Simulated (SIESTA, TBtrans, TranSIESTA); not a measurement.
# Mo chain with an N atom bridging one bond (relaxed at zero bias, lead layers held): electron transport, part 3 of 3

Wanted: T(E) and the current-voltage curve of Mo chain with an N atom bridging one bond (relaxed at zero bias, lead layers held). The current runs along the third cell vector; the first and last atoms are layers of the leads.

SIESTA 5.4.2, TranSIESTA 5.4.2 and TBtrans 5.4.2; LDA, numerical atomic orbitals (DZP), PseudoDojo norm-conserving files converted to PSML; Green functions with half-infinite leads (the session's first sound run).

So far. Step 16 (The open system under bias, case bias reversed, bias …): The open region is not held to a fixed charge; it ends 0.046 electron over neutrality, which can shift levels. Step 17 (Transmission and current under bias, case bias …): The current is -27.9 μA for both spins, so I/V is 1.44 G0. TBtrans prints one spin, half of that.

## Step 18: Transmission and current under bias, case bias reversed, bias -0.5 V

The self-consistent run for this step, of the same form as before, is left out; it ended after 19 cycles with 0.047 electron out of balance.

Input file TBT.fdf:

```
TS.Voltage -0.5 eV
%block TBT.k
  1 0 0 0.0
  0 1 0 0.0
  0 0 1 0.0
%endblock TBT.k
%block TBT.Contour.line
  from -2.0125 eV to 2.0125 eV
  delta 0.025 eV
  method mid-rule
%endblock TBT.Contour.line
TBT.T.Bulk true
TBT.DOS.Gf true
TBT.T.Eig 3
TBT.Elecs.Eta 0.0001 eV
TBT.DOS.A true
TBT.Current.Orb true
%include DEV.fdf
```

Started as:

```console
$ OMP_NUM_THREADS=1 mpirun -n 4 tbtrans TBT.fdf > reverse.tbt-0.5.out
```

It took 2.9 s on 4 MPI ranks of Arm Neoverse V1, shared host; peak memory 0.21 GiB.

One spin; bias -0.5 V. Table of transmission by energy, zero at the mean Fermi level:

| energy (eV) | transmission |
| --- | --- |
| -2.000 | 0.885 |
| -1.800 | 0.497 |
| -1.600 | 0.574 |
| -1.400 | 0.623 |
| -1.200 | 1.17 |
| -1.000 | 1.44 |
| -0.950 | 1.62 |
| -0.800 | 1.12 |
| -0.600 | 1.12 |
| -0.550 | 1.77 |
| -0.400 | 1.07 |
| -0.200 | 1.10 |
| 0.000 | 1.25 |
| 0.200 | 1.89 |
| 0.275 | 2.31 |
| 0.400 | 1.92 |
| 0.600 | 2.31 |
| 0.800 | 3.06 |
| 0.825 | 3.08 |
| 1.000 | 2.52 |
| 1.175 | 2.45 |
| 1.200 | 2.36 |
| 1.400 | 1.54 |
| 1.600 | 0.648 |
| 1.800 | 0.906 |
| 2.000 | 0.543 |

The current is -53.5 μA for both spins, so I/V is 1.38 G0. TBtrans prints one spin, half of that. By hand: Landauer's sum over the window from -0.25 to 0.25 eV: T at five even points is 1.08, 1.14, 1.25, 1.52, 2.23, Simpson's rule gives a mean of 1.37, and I ≈ 77.48 µS × 1.37 × -0.5 V = -53.1 μA, with sharp Fermi edges.

## Step 19: The open system under bias, case bias reversed, bias -0.75 V

This step: LDA, numerical atomic orbitals (DZP), PseudoDojo norm-conserving files converted to PSML; open system by non-equilibrium Green functions (TranSIESTA 5.4.2).

The bias moves on to -0.75 V from the last converged density.

Input file DEV.fdf:

```
SystemLabel DEV
NumberOfAtoms 13
NumberOfSpecies 2
%block ChemicalSpeciesLabel
  1 42 Mo
  2 7 N
%endblock ChemicalSpeciesLabel
LatticeConstant 1.0 Ang
%block LatticeVectors
  9.000000 0.000000 0.000000
  0.000000 9.000000 0.000000
  0.000000 0.000000 27.200000
%endblock LatticeVectors
AtomicCoordinatesFormat Ang
%block AtomicCoordinatesAndAtomicSpecies
  4.500000 4.500000 1.125000 1
  4.500000 4.500000 3.375000 1
  4.500000 4.500000 5.625000 1
  4.500000 4.500000 7.875000 1
  4.254955 4.500002 9.896245 1
  4.499049 4.499999 12.540724 1
  6.069697 4.500001 13.600246 2
  4.499148 4.500001 14.662863 1
  4.255381 4.500001 17.303120 1
  4.500000 4.500000 19.325000 1
  4.500000 4.500000 21.575000 1
  4.500000 4.500000 23.825000 1
  4.500000 4.500000 26.075000 1
%endblock AtomicCoordinatesAndAtomicSpecies
XC.Functional LDA
XC.Authors PW92
PAO.BasisSize DZP
PAO.EnergyShift 0.01 Ry
PAO.SplitNorm 0.15
Mesh.Cutoff 300 Ry
ElectronicTemperature 300 K
Spin non-polarized
MaxSCFIterations 120
SCF.MustConverge true
SCF.DM.Tolerance 0.002
SCF.H.Tolerance 0.03 eV
TS.SCF.DM.Tolerance 0.0001
TS.SCF.H.Tolerance 3.675e-04 Ry
SCF.Mixer.Method Pulay
SCF.Mixer.Weight 0.1
SCF.Mixer.History 4
WriteMullikenPop 1
%block kgrid.MonkhorstPack
  1 0 0 0.0
  0 1 0 0.0
  0 0 6 0.0
%endblock kgrid.MonkhorstPack
%block TS.Elecs
  Left
  Right
%endblock TS.Elecs
%block TS.Elec.Left
  HS ELEC.TSHS
  DM-init bulk
  chemical-potential Left
  semi-inf-direction -A3
  electrode-position 1
  bulk true
  Eta 0.0001 eV
  Out-of-core true
  tbt.Out-of-core false
%endblock TS.Elec.Left
%block TS.Elec.Right
  HS ELEC.TSHS
  DM-init bulk
  chemical-potential Right
  semi-inf-direction +A3
  electrode-position end -1
  bulk true
  Eta 0.0001 eV
  Out-of-core true
  tbt.Out-of-core false
%endblock TS.Elec.Right
%block TS.ChemPots
  Left
  Right
%endblock TS.ChemPots
%block TS.ChemPot.Left
  mu V/2
  contour.eq
    begin
      C-Left
      T-Left
    end
%endblock TS.ChemPot.Left
%block TS.Contour.C-Left
  part circle
  from -80.0 eV + V/2 to -10 kT + V/2
  points 40
  method g-legendre
%endblock TS.Contour.C-Left
%block TS.Contour.T-Left
  part tail
  from prev to inf
  points 10
  method g-fermi
%endblock TS.Contour.T-Left
%block TS.ChemPot.Right
  mu -V/2
  contour.eq
    begin
      C-Right
      T-Right
    end
%endblock TS.ChemPot.Right
%block TS.Contour.C-Right
  part circle
  from -80.0 eV - V/2 to -10 kT - V/2
  points 40
  method g-legendre
%endblock TS.Contour.C-Right
%block TS.Contour.T-Right
  part tail
  from prev to inf
  points 10
  method g-fermi
%endblock TS.Contour.T-Right
TS.Elecs.Neglect.Principal true
TS.Contours.Eq.Pole 2.5 eV
%block TS.Contours.nEq
  neq
%endblock TS.Contours.nEq
%block TS.Contour.nEq.neq
  part line
  from -|V|/2 - 5 kT to |V|/2 + 5 kT
  delta 0.02 eV
  method mid-rule
%endblock TS.Contour.nEq.neq
SaveElectrostaticPotential true
DM.UseSaveDM true
SolutionMethod transiesta
TS.Voltage -0.75 eV
TS.SCF.dQ.Converge false
TS.Contours.nEq.Eta 0.005 eV
```

Started as:

```console
$ OMP_NUM_THREADS=1 mpirun -n 4 siesta DEV.fdf > reverse.scf-0.75.out
```

Elapsed: 21 s, on 4 MPI ranks; peak memory 1 GiB.

The potential energy less that at 0 V, bias -0.75 V oscillates, so the rows of the table below give means over windows of 1 Å about each position, cut where the curve ends. Its maxima inside the range that stand out by 2 % of the span (Å: eV): 5.7: -0.321, 8.9: -0.293, 12.8: 0.189, 14.7: 0.238, 17.5: 0.347, 19.3: 0.354. Its minima: 7.9: -0.371, 9.7: -0.350, 13.7: 0.123, 15.8: 0.184, 18.3: 0.296, 20.8: 0.316.

Electrostatic, mean over the points within 1.5 Å of the atoms' projections. Table of potential energy less that at 0 V, bias -0.75 V by z; means over each step:

| z (Å) | potential energy less that at 0 V, bias -0.75 V (eV) |
| --- | --- |
| 0 | -0.372 |
| 1 | -0.363 |
| 2 | -0.352 |
| 3 | -0.340 |
| 4 | -0.330 |
| 5 | -0.323 |
| 6 | -0.323 |
| 7 | -0.336 |
| 8 | -0.358 |
| 9 | -0.309 |
| 10 | -0.324 |
| 11 | -0.170 |
| 12 | 0.0667 |
| 13 | 0.169 |
| 14 | 0.151 |
| 15 | 0.215 |
| 16 | 0.198 |
| 17 | 0.307 |
| 18 | 0.316 |
| 19 | 0.337 |
| 20 | 0.328 |
| 21 | 0.317 |
| 22 | 0.322 |
| 23 | 0.330 |
| 24 | 0.341 |
| 25 | 0.352 |
| 26 | 0.363 |
| 27 | 0.373 |

The open region is not held to a fixed charge; it ends 0.048 electron over neutrality, which can shift levels.

## Step 20: Transmission and current under bias, case bias reversed, bias -0.75 V

This step: LDA, numerical atomic orbitals (DZP), PseudoDojo norm-conserving files converted to PSML; open system by non-equilibrium Green functions (TBtrans 5.4.2).

Edit TBT.fdf of step 18 so:

```diff
@@ -1,2 +1,2 @@
-TS.Voltage -0.5 eV
+TS.Voltage -0.75 eV
 %block TBT.k
```

Started as:

```console
$ OMP_NUM_THREADS=1 mpirun -n 4 tbtrans TBT.fdf > reverse.tbt-0.75.out
```

Run time: 2.9 s. Hardware: 4 MPI ranks; peak memory 0.21 GiB.

One spin; bias -0.75 V. Transmission against energy, zero at the mean Fermi level:

| energy (eV) | transmission |
| --- | --- |
| -2.000 | 1.03 |
| -1.900 | 0.778 |
| -1.800 | 0.704 |
| -1.700 | 0.680 |
| -1.600 | 0.676 |
| -1.500 | 0.679 |
| -1.400 | 0.675 |
| -1.300 | 0.662 |
| -1.200 | 1.18 |
| -1.150 | 1.57 |
| -1.100 | 1.37 |
| -1.000 | 1.23 |
| -0.900 | 1.55 |
| -0.875 | 1.61 |
| -0.800 | 1.18 |
| -0.700 | 1.06 |
| -0.600 | 1.04 |
| -0.500 | 1.08 |
| -0.425 | 2.11 |
| -0.400 | 1.04 |
| -0.300 | 1.06 |
| -0.200 | 1.08 |
| -0.100 | 1.12 |
| 0.000 | 1.18 |
| 0.100 | 1.30 |
| 0.200 | 1.52 |
| 0.300 | 2.01 |
| 0.375 | 2.36 |
| 0.400 | 2.31 |
| 0.500 | 2.05 |
| 0.600 | 2.21 |
| 0.700 | 2.57 |
| 0.800 | 3.02 |
| 0.900 | 3.27 |
| 1.000 | 2.46 |
| 1.100 | 2.52 |
| 1.200 | 2.29 |
| 1.300 | 1.93 |
| 1.400 | 1.60 |
| 1.500 | 1.33 |
| 1.600 | 1.11 |
| 1.700 | 0.862 |
| 1.800 | 0.642 |
| 1.900 | 0.561 |
| 2.000 | 0.579 |

The current is -79.0 μA for both spins, so I/V is 1.36 G0. TBtrans prints one spin, half of that. By hand: Landauer's sum over the window from -0.375 to 0.375 eV: T at five even points is 1.07, 1.08, 1.18, 1.48, 2.36, Simpson's rule gives a mean of 1.34, and I ≈ 77.48 µS × 1.34 × -0.75 V = -77.8 μA, with sharp Fermi edges.

## Step 21: Comparing the runs

The series side by side:

| bias (V) | current (A, both spins) |
| --- | --- |
| -0.75 | -7.90e-5 |
| -0.5 | -5.35e-5 |
| -0.25 | -2.79e-5 |
| 0.25 | 2.80e-5 |
| 0.5 | 5.37e-5 |
| 0.75 | 7.93e-5 |
| 1 | 1.07e-4 |
| 1.25 | 1.36e-4 |
| 1.5 | 1.58e-4 |

The runs together. The transmission by energy, zero at the mean Fermi level:

| energy (eV) | -0.75 | -0.25 | 0.25 | 0.75 | 1 | 1.5 |
| --- | --- | --- | --- | --- | --- | --- |
| -2.000 | 1.03 | 0.784 | 0.781 | 1.01 | 1.45 | 1.19 |
| -1.800 | 0.704 | 0.385 | 0.386 | 0.698 | 0.868 | 1.24 |
| -1.600 | 0.676 | 0.448 | 0.444 | 0.672 | 0.763 | 0.905 |
| -1.400 | 0.675 | 1.08 | 1.09 | 0.669 | 0.740 | 0.929 |
| -1.200 | 1.18 | 1.13 | 1.13 | 1.17 | 0.721 | 0.798 |
| -1.150 | 1.57 | 1.12 | 1.12 | 1.57 | 0.749 | 0.742 |
| -1.000 | 1.23 | 1.38 | 1.37 | 1.24 | 1.16 | 0.421 |
| -0.875 | 1.61 | 1.23 | 1.23 | 1.59 | 1.29 | 0.520 |
| -0.800 | 1.18 | 1.15 | 1.15 | 1.17 | 1.44 | 1.56 |
| -0.600 | 1.04 | 1.14 | 1.14 | 1.04 | 1.01 | 0.980 |
| -0.425 | 2.11 | 1.07 | 1.07 | 2.14 | 1.05 | 0.980 |
| -0.400 | 1.04 | 1.07 | 1.07 | 1.04 | 1.08 | 0.983 |
| -0.200 | 1.08 | 1.13 | 1.13 | 1.08 | 1.05 | 1.08 |
| 0.000 | 1.18 | 1.36 | 1.36 | 1.19 | 1.14 | 1.07 |
| 0.200 | 1.52 | 2.26 | 2.25 | 1.53 | 1.38 | 1.24 |
| 0.375 | 2.36 | 1.83 | 1.83 | 2.35 | 2.04 | 1.54 |
| 0.400 | 2.31 | 1.86 | 1.86 | 2.29 | 2.20 | 1.62 |
| 0.600 | 2.21 | 2.48 | 2.48 | 2.21 | 2.25 | 2.20 |
| 0.750 | 2.79 | 2.98 | 2.97 | 2.80 | 2.77 | 1.91 |
| 0.800 | 3.02 | 2.94 | 2.93 | 3.02 | 3.08 | 1.91 |
| 0.900 | 3.27 | 2.65 | 2.65 | 3.25 | 2.18 | 2.12 |
| 1.000 | 2.46 | 2.34 | 2.34 | 2.46 | 2.37 | 2.36 |
| 1.200 | 2.29 | 1.59 | 1.58 | 2.28 | 2.29 | 2.55 |
| 1.275 | 2.02 | 2.17 | 2.17 | 2.01 | 2.07 | 2.43 |
| 1.400 | 1.60 | 1.50 | 1.50 | 1.60 | 1.67 | 1.09 |
| 1.600 | 1.11 | 1.33 | 1.33 | 1.11 | 1.08 | 0.735 |
| 1.800 | 0.642 | 0.889 | 0.888 | 0.644 | 0.545 | 0.671 |
| 2.000 | 0.579 | 0.668 | 0.669 | 0.580 | 0.627 | 0.789 |

## Step 22: Current against voltage, case bias reversed

This step: LDA, numerical atomic orbitals (DZP), PseudoDojo norm-conserving files converted to PSML; open system by non-equilibrium Green functions (SIESTA post-processed).

Table of current through one cell, both spins by bias:

| bias (V) | self-consistent (μA) | from the zero-bias transmission (μA) |
| --- | --- | --- |
| 0.000 | 0 | 0 |
| -0.250 | -27.9 | -30.2 |
| -0.500 | -53.5 | -61.1 |
| -0.750 | -79.0 | -89.4 |

## Step 23: Self-consistent junction, 0 V: split = 0.1

This step: LDA, numerical atomic orbitals (DZP), PseudoDojo norm-conserving files converted to PSML; open system by non-equilibrium Green functions (TranSIESTA 5.4.2).

Changed here: split 0.1. The split norm shapes the second zeta. The electrode was run again at this level first.

Edit DEV.fdf of step 19 so:

```diff
@@ -33,3 +33,3 @@
 PAO.EnergyShift 0.01 Ry
-PAO.SplitNorm 0.15
+PAO.SplitNorm 0.1
 Mesh.Cutoff 300 Ry
@@ -37,3 +37,3 @@
 Spin non-polarized
-MaxSCFIterations 120
+MaxSCFIterations 200
 SCF.MustConverge true
@@ -42,6 +42,6 @@
 TS.SCF.DM.Tolerance 0.0001
-TS.SCF.H.Tolerance 3.675e-04 Ry
+TS.SCF.H.Tolerance 2.205e-04 Ry
 SCF.Mixer.Method Pulay
 SCF.Mixer.Weight 0.1
-SCF.Mixer.History 4
+SCF.Mixer.History 10
 WriteMullikenPop 1
@@ -136,3 +136,3 @@
 SolutionMethod transiesta
-TS.Voltage -0.75 eV
+TS.Voltage 0 eV
 TS.SCF.dQ.Converge false
```

Started as:

```console
$ OMP_NUM_THREADS=1 mpirun -n 4 siesta DEV.fdf > main.v0.scf0.out
```

Elapsed: 23 s, on 4 MPI ranks; peak memory 1.1 GiB.

This step gave:

```
excess charge of the open region : 0.0419 e
```

The open region is not held to a fixed charge; it ends 0.042 electron over neutrality, which can shift levels. The largest force on an atom between the electrode layers and over 3 Å from them is 0.48 eV/Å.

## Step 24: T(E) at 0 V: split = 0.1

This step: LDA, numerical atomic orbitals (DZP), PseudoDojo norm-conserving files converted to PSML; open system by non-equilibrium Green functions (TBtrans 5.4.2).

Edit TBT.fdf of step 20 so:

```diff
@@ -1,2 +1,2 @@
-TS.Voltage -0.75 eV
+TS.Voltage 0 eV
 %block TBT.k
```

Started as:

```console
$ OMP_NUM_THREADS=1 mpirun -n 4 tbtrans TBT.fdf > main.v0.tbt0.out
```

Wall time 2.9 s (4 MPI ranks); peak memory 0.22 GiB.

Numbers from this step:

```
transmission at the Fermi level : 1.470
conductance                     : 1.508 G₀
thermopower                     : -17.79 μV/K
```

One spin. The transmission by energy, zero at the Fermi level:

| energy (eV) | transmission |
| --- | --- |
| -2.000 | 0.738 |
| -1.900 | 0.559 |
| -1.800 | 0.406 |
| -1.700 | 0.254 |
| -1.600 | 0.149 |
| -1.500 | 0.733 |
| -1.400 | 1.18 |
| -1.300 | 1.18 |
| -1.200 | 1.12 |
| -1.100 | 1.26 |
| -1.050 | 1.43 |
| -1.000 | 1.24 |
| -0.900 | 1.15 |
| -0.800 | 2.76 |
| -0.700 | 1.22 |
| -0.600 | 1.11 |
| -0.500 | 1.08 |
| -0.400 | 1.07 |
| -0.300 | 1.10 |
| -0.200 | 1.15 |
| -0.100 | 1.25 |
| 0.000 | 1.47 |
| 0.100 | 2.05 |
| 0.150 | 2.24 |
| 0.200 | 2.00 |
| 0.300 | 1.76 |
| 0.400 | 1.90 |
| 0.500 | 2.20 |
| 0.600 | 2.60 |
| 0.700 | 2.93 |
| 0.725 | 2.95 |
| 0.800 | 2.83 |
| 0.900 | 2.54 |
| 1.000 | 2.26 |
| 1.100 | 1.95 |
| 1.200 | 1.65 |
| 1.300 | 1.32 |
| 1.400 | 2.33 |
| 1.500 | 1.61 |
| 1.600 | 1.20 |
| 1.700 | 0.983 |
| 1.800 | 0.852 |
| 1.900 | 0.768 |
| 2.000 | 0.711 |

The conductance is 1.51 G0, 0.59 % over that of the case first run. The largest eigenchannels at the Fermi level pass 0.81, 0.39 and 0.18; of T(E_F) = 1.47, 0.095 runs in channels that were not listed.

## Step 25: Current against voltage, case split 0.1

This step: LDA, numerical atomic orbitals (DZP), PseudoDojo norm-conserving files converted to PSML; open system by non-equilibrium Green functions (SIESTA post-processed).

Current through one cell, both spins against bias:

| bias (V) | self-consistent (μA) | from the zero-bias transmission (μA) |
| --- | --- | --- |
| 0.000 | 0 | 0 |
| 0.250 | 28.1 | 30.4 |
| 0.500 | 53.8 | 61.2 |

## Step 26: What came out

```json
{
  "conductance, first run": "1.50 G₀",
  "conductance, split 0.1": "1.51 G₀",
  "largest force component left on a free atom in the relaxation shown, at its settings": "0.0416 eV/Å",
  "current at 1.5 V, first run": "158 μA",
  "current at -0.75 V, bias reversed": "-79.0 μA",
  "current at 0.5 V, split 0.1": "53.8 μA"
}
```

In words: The junction conducts 1.50 G0 at zero bias and carries 158 μA at 1.5 V. At ±0.75 V the two polarities carry the same current, as the symmetry of the junction demands. In the case first run the junction passes 25 % of what the lead's channels allow. At 1.5 V the self-consistent current is 0.82 times what the zero-bias transmission gives. No spin polarisation was allowed, although thin structures of Mo can carry moments. The leads are evenly spaced chains of single atoms, an idealisation: real ones can dimerise or buckle, and some carry moments. Of the session's 35 records, 12 are not shown: repeated electrode runs and relaxations, cycles of the same form as earlier ones, some side tests of settings, or summaries that rest on unsound runs.

[Logs are printed without paths, hosts, clocks, repeated set-up lines and the standing remarks that a program may print on its own settings, such as how far it seeks lower states.]

[Hosts, paths, dates, database ids (printed as entryN), source tags and the programs' standing remarks are cut or masked in the printed files.]
